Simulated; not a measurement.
# Os(0001) / 5.0 Å vacuum / Os(0001): how fine must the k-mesh be?, part 2 of 2

How does the current of Os(0001) / 5.0 Å vacuum / Os(0001) move with the k-mesh?

unnamed code; plane-wave DFT, PBE, PAW files; density and current solved under bias between two reservoirs (Landauer), atoms on ideal sites.

So far. Step 4 (Transmission mesh of span 50 Å): The biased cycles converged, and the potential of a lead differs from one period to the next by at most 67 meV, more than the few hundredths of an eV wanted.

## Step 5: Transmission mesh of span 90 Å

This rung takes 12×12 points for the density and 40×40 for the transmission; the ladder names a rung by the width, 90 Å, that the transmission's count times the spacing of lattice rows has to reach.

The input, input.yaml:

```yaml
crystal:
  lattice:
    - [2.7341, 0.0, 0.0]
    - [-1.36705, 2.3678000565, 0.0]
    - [0.0, 0.0, 66.5167]
  atoms:
    - { symbol: Os, position: [0.3333333333, 0.6666666667, 0.10523673] }
    - { symbol: Os, position: [0.6666666667, 0.3333333333, 0.1377075231] }
    - { symbol: Os, position: [0.3333333333, 0.6666666667, 0.1701783161] }
    - { symbol: Os, position: [0.6666666667, 0.3333333333, 0.2026491092] }
    - { symbol: Os, position: [0.3333333333, 0.6666666667, 0.2351199022] }
    - { symbol: Os, position: [0.6666666667, 0.3333333333, 0.2675906953] }
    - { symbol: Os, position: [0.3333333333, 0.6666666667, 0.3000614883] }
    - { symbol: Os, position: [0.6666666667, 0.3333333333, 0.3325322814] }
    - { symbol: Os, position: [0.3333333333, 0.6666666667, 0.3650030744] }
    - { symbol: Os, position: [0.6666666667, 0.3333333333, 0.3974738675] }
    - { symbol: Os, position: [0.3333333333, 0.6666666667, 0.4299446605] }
    - { symbol: Os, position: [0.6666666667, 0.3333333333, 0.4624154536] }
    - { symbol: Os, position: [0.6666666667, 0.3333333333, 0.5375845464] }
    - { symbol: Os, position: [0.3333333333, 0.6666666667, 0.5700553395] }
    - { symbol: Os, position: [0.6666666667, 0.3333333333, 0.6025261325] }
    - { symbol: Os, position: [0.3333333333, 0.6666666667, 0.6349969256] }
    - { symbol: Os, position: [0.6666666667, 0.3333333333, 0.6674677186] }
    - { symbol: Os, position: [0.3333333333, 0.6666666667, 0.6999385117] }
    - { symbol: Os, position: [0.6666666667, 0.3333333333, 0.7324093047] }
    - { symbol: Os, position: [0.3333333333, 0.6666666667, 0.7648800978] }
    - { symbol: Os, position: [0.6666666667, 0.3333333333, 0.7973508908] }
    - { symbol: Os, position: [0.3333333333, 0.6666666667, 0.8298216839] }
    - { symbol: Os, position: [0.6666666667, 0.3333333333, 0.8622924769] }
    - { symbol: Os, position: [0.3333333333, 0.6666666667, 0.89476327] }
kpoints:
  mp_grid: { grid: [12, 12, 1] }
hamiltonian:
  xc: pbe
scf:
  occupations: { method: fermi_dirac, width: 0.1 }
  max_iter: 80
output:
  current_voltage:
    leads: [[5, 7], [17, 19]]
    bias: [0.5]
    kmesh: [40, 40]
    de: 0.036
    electrode_ends: [11, 12]
  write_potential: true
  write_density: true
  volumetric_format: npy
```

Command:

```sh
$ dft run input.yaml --threads 4 --pin off --max-ram 15360MiB --backend cpu --events-out ev --progress --plain --runs-dir out
```

Numbers of over 12 decimals in the logs are rounded to 6 here.

Log:

```text
[...]
Crystal: 24 atoms, lattice volume = 430.616 Å³
Basis set: ecut = 420 eV, 8437 PW (Γ)
Bands: 231, of which v1, the nominal top of the filled ones, is band 192 counted from 1 (191 counted from 0)
Symmetry: 12 space group operations
[...]
k-points: 19 of 144 (time reversal used)
[...]
SCF iter   1: F=—  HF=-273224.430948 eV  |F-HF|=—  |Δ(HF+E_count)|=         —  Δρ=9.59e-3  dr2=7.88e0  ethr=1.77e-3  ⟨swp⟩=7.4  Hψ=17852  notcnv=0  defer=17
[...]
SCF iter   9: F=-273224.429825 eV  HF=-273224.429825 eV  |F-HF|=2.31e-8  |Δ(HF+E_count)|=   5.97e-8  Δρ=1.72e-6  dr2=3.98e-8  ethr=2.60e-11  ⟨swp⟩=8.7  Hψ=12656  notcnv=0
SCF 1 converged in 9 iterations: F = -273224.429825 eV  dr2 = 3.98e-8
[...]
bias +0 V, iteration  1: dr2 1.06e-1 eV, mean Fermi level 19.1579 eV
bias +0 V, iteration  2: dr2 3.71e-3 eV, mean Fermi level 19.1599 eV
bias +0 V, iteration  3: dr2 4.19e-4 eV, mean Fermi level 19.1597 eV
bias +0 V, iteration  4: dr2 3.53e-5 eV, mean Fermi level 19.1602 eV
bias +0 V, iteration  5: dr2 3.21e-6 eV, mean Fermi level 19.1606 eV
bias +0 V, iteration  6: dr2 1.95e-7 eV, mean Fermi level 19.1607 eV
bias +0 V, iteration  7: dr2 3.70e-8 eV, mean Fermi level 19.1608 eV
bias +0.5 V, iteration  1: dr2 3.23e2 eV, mean Fermi level 19.1626 eV
bias +0.5 V, iteration  2: dr2 6.55e1 eV, mean Fermi level 19.1633 eV
bias +0.5 V, iteration  3: dr2 1.75e-1 eV, mean Fermi level 19.1621 eV
bias +0.5 V, iteration  4: dr2 9.71e-4 eV, mean Fermi level 19.1617 eV
bias +0.5 V, iteration  5: dr2 1.86e-4 eV, mean Fermi level 19.1617 eV
bias +0.5 V, iteration  6: dr2 1.14e-4 eV, mean Fermi level 19.1614 eV
bias +0.5 V, iteration  7: dr2 3.18e-6 eV, mean Fermi level 19.1615 eV
bias +0.5 V, iteration  8: dr2 3.95e-7 eV, mean Fermi level 19.1615 eV
bias +0.5 V, iteration  9: dr2 5.81e-8 eV, mean Fermi level 19.1615 eV
transmission: 586 of 5852 steps passed
transmission: 1172 of 5852 steps passed
[...]
transmission: 5852 of 5852 steps passed
[...]
SCF converged after 9 iterations
Free energy (F): -273224.429825 eV
[...]
Internal energy: -273223.867543 eV  (E = F + TS)
E sigma→0 (E₀):  -273224.148684 eV
Entropy (-TS):   -0.562282 eV (-23.428 meV/atom)
Fermi energy:    19.153373 eV
[...]
--- Band table (eV; the first three rows and the last of 19) ---
  k-point 0: bands = [... 188 lower, 17.6993, 17.6993, 17.6993, 17.7515, 18.0189, 18.0189, 18.0190, 18.0190, ... 35 higher]
  k-point 1: bands = [... 188 lower, 17.4404, 17.4803, 17.5571, 17.5572, 17.8340, 17.9102, 17.9124, 17.9125, ... 35 higher]
  k-point 2: bands = [... 188 lower, 17.4403, 17.4913, 17.5993, 17.6921, 17.7541, 17.7541, 17.8257, 17.8258, ... 35 higher]
  k-point 18: bands = [... 188 lower, 20.0061, 20.0637, 20.0637, 20.1012, 20.4630, 20.4670, 20.6548, 20.6551, ... 35 higher]
--- Current–voltage curve ---
[...]
electrodes : end at 30.76 and 35.76 Å
  density    : 256 bands, filled at a thermal energy of 1.000e-1 eV; current at 300 K
[...]
+0.5     2.4662e-6           2.4424e-6            2.4700e-6       5.4205e-9     +0.469           6.59e-3           50.2   9
  At 0 V the conductance is 7.1437e-6 S, 1.1035e14 S/m².
```

The job ended after 12 min (4 threads of Arm Neoverse V1, shared host; peak memory 3.3 GiB).

Numbers from this step:

| Item | Value |
| --- | --- |
| free energy | -273224.4298 eV |
| energy at zero smearing | -273224.1487 eV |
| Fermi energy | 19.15 eV |
| conductance at 0 V | 1.10e14 S/m² |
| conductance at 0 V per cell | 0.09220 G₀ |
| current at 0.5 V | 2.47e-6 A |
| voltage drop at 0.5 V | 0.4685 V |
| I/V at the lowest positive bias, per cell | 0.06366 G₀ |

Cell area 6.474 Å². Current through one cell, I against bias:

| bias (V) | current through one cell, I (μA) |
| --- | --- |
| 0.000 | 0 |
| 0.500 | 2.47 |

Curves for up to five of the biases; the window between the two Fermi levels is ±V/2. Table of transmission per spin, zone mean by energy, zero at the mean Fermi level; read off at these points:

| energy (eV) | 0 V | 0.5 V |
| --- | --- | --- |
| -0.540 | - | 0.0932 |
| -0.504 | - | 0.0918 |
| -0.468 | - | 0.0889 |
| -0.432 | - | 0.0853 |
| -0.396 | - | 0.0972 |
| -0.360 | - | 0.0871 |
| -0.324 | - | 0.0814 |
| -0.288 | 0.109 | 0.0820 |
| -0.252 | 0.109 | 0.0798 |
| -0.216 | 0.109 | 0.0765 |
| -0.180 | 0.0980 | 0.0730 |
| -0.144 | 0.0983 | 0.0718 |
| -0.108 | 0.0979 | 0.0697 |
| -0.072 | 0.0897 | 0.0662 |
| -0.036 | 0.100 | 0.0646 |
| 0.000 | 0.0964 | 0.0629 |
| 0.036 | 0.0851 | 0.0624 |
| 0.072 | 0.0832 | 0.0605 |
| 0.108 | 0.0884 | 0.0584 |
| 0.144 | 0.0895 | 0.0535 |
| 0.180 | 0.0753 | 0.0505 |
| 0.216 | 0.0749 | 0.0504 |
| 0.252 | 0.0644 | 0.0535 |
| 0.288 | 0.0655 | 0.0508 |
| 0.324 | - | 0.0459 |
| 0.360 | - | 0.0429 |
| 0.396 | - | 0.0429 |
| 0.432 | - | 0.0448 |
| 0.468 | - | 0.0473 |
| 0.504 | - | 0.0427 |
| 0.540 | - | 0.0419 |

Table of open channels of the leads at 0 V, zone mean by energy, zero at the Fermi level:

| energy (eV) | channels left | channels right |
| --- | --- | --- |
| -0.288 | 1.22 | 1.22 |
| -0.252 | 1.21 | 1.21 |
| -0.216 | 1.20 | 1.20 |
| -0.180 | 1.28 | 1.28 |
| -0.144 | 1.27 | 1.27 |
| -0.108 | 1.23 | 1.23 |
| -0.072 | 1.22 | 1.22 |
| -0.036 | 1.18 | 1.18 |
| 0.000 | 1.18 | 1.18 |
| 0.036 | 1.17 | 1.17 |
| 0.072 | 1.17 | 1.17 |
| 0.108 | 1.15 | 1.15 |
| 0.144 | 1.21 | 1.21 |
| 0.180 | 1.23 | 1.23 |
| 0.216 | 1.23 | 1.23 |
| 0.252 | 1.22 | 1.22 |
| 0.288 | 1.18 | 1.18 |

The Hartree potential energy less that at 0 V, planar mean, 0.5 V by z:

| z (Å) | Hartree potential energy less that at 0 V, planar mean, 0.5 V (eV) |
| --- | --- |
| 2 | 0.0955 |
| 4 | 0.191 |
| 6 | 0.252 |
| 8 | 0.251 |
| 10 | 0.251 |
| 12 | 0.250 |
| 14 | 0.248 |
| 16 | 0.245 |
| 18 | 0.242 |
| 20 | 0.240 |
| 22 | 0.234 |
| 24 | 0.233 |
| 26 | 0.230 |
| 28 | 0.229 |
| 30 | 0.229 |
| 32 | 0.187 |
| 34 | -0.143 |
| 36 | -0.233 |
| 38 | -0.222 |
| 40 | -0.228 |
| 42 | -0.235 |
| 44 | -0.234 |
| 46 | -0.234 |
| 48 | -0.239 |
| 50 | -0.242 |
| 52 | -0.245 |
| 54 | -0.248 |
| 56 | -0.249 |
| 58 | -0.250 |
| 60 | -0.250 |
| 62 | -0.214 |
| 64 | -0.122 |
| 66 | -0.0259 |

The conductance at 0 V is 1.1e14 S/m², 9.5 % under the 1.2e14 S/m² of the last finished run.

## Step 6: The ladder

This step: plane-wave DFT, PBE, PAW files; density and current solved under bias between two reservoirs (Landauer), atoms on ideal sites; current against the mesh across the current.

Table of current at 0.5 V by span of the transmission's mesh:

| span of the transmission's mesh (Å) | current at 0.5 V (μA) |
| --- | --- |
| 12.0 | 2.19 |
| 25.0 | 2.78 |
| 50.0 | 2.60 |
| 90.0 | 2.47 |

The conductance at 0 V by span of the transmission's mesh:

| span of the transmission's mesh (Å) | conductance at 0 V (S/m²) |
| --- | --- |
| 12.0 | 9.0e13 |
| 25.0 | 1.3e14 |
| 50.0 | 1.2e14 |
| 90.0 | 1.1e14 |

## Step 7: What came out

```yaml
current_at_0p5_v_least_span_asked_of_the_mesh_across_the_current_50_a: 2.604 µA
current_at_0p5_v_least_span_asked_of_the_mesh_across_the_current_90_a: 2.466 µA
```

In words: Over the ladder the current at 0.5 V spans 27 %. Against the dearest finished run (12 min), the cheapest (2.2 min) is 11 % off in the current and the next-dearest (5.5 min) 5.6 %. The dearest run is a reference, not a converged limit. Both meshes change along the ladder, but the two middle rungs share the density's mesh: between them the current moves by 6.5 %, the effect of the transmission's mesh alone. On every other k-point the current of the dearest run differs by up to 0.96 % (at 0.5 V), a sign, though no proof, that the mesh serves. The drop across the junction at 0.5 V runs from 0.434 to 0.469 V, and the leads' misfit from 50 to 80 meV. Spin-orbit coupling is left out, which matters for Os.

[Logs are printed without paths, hosts, clocks, repeated set-up lines and the standing remarks that a program may print on its own settings, such as how far it seeks lower states.]

[Hosts, paths, dates, database ids (printed as entryN), source tags and the programs' standing remarks are cut or masked in the printed files.]
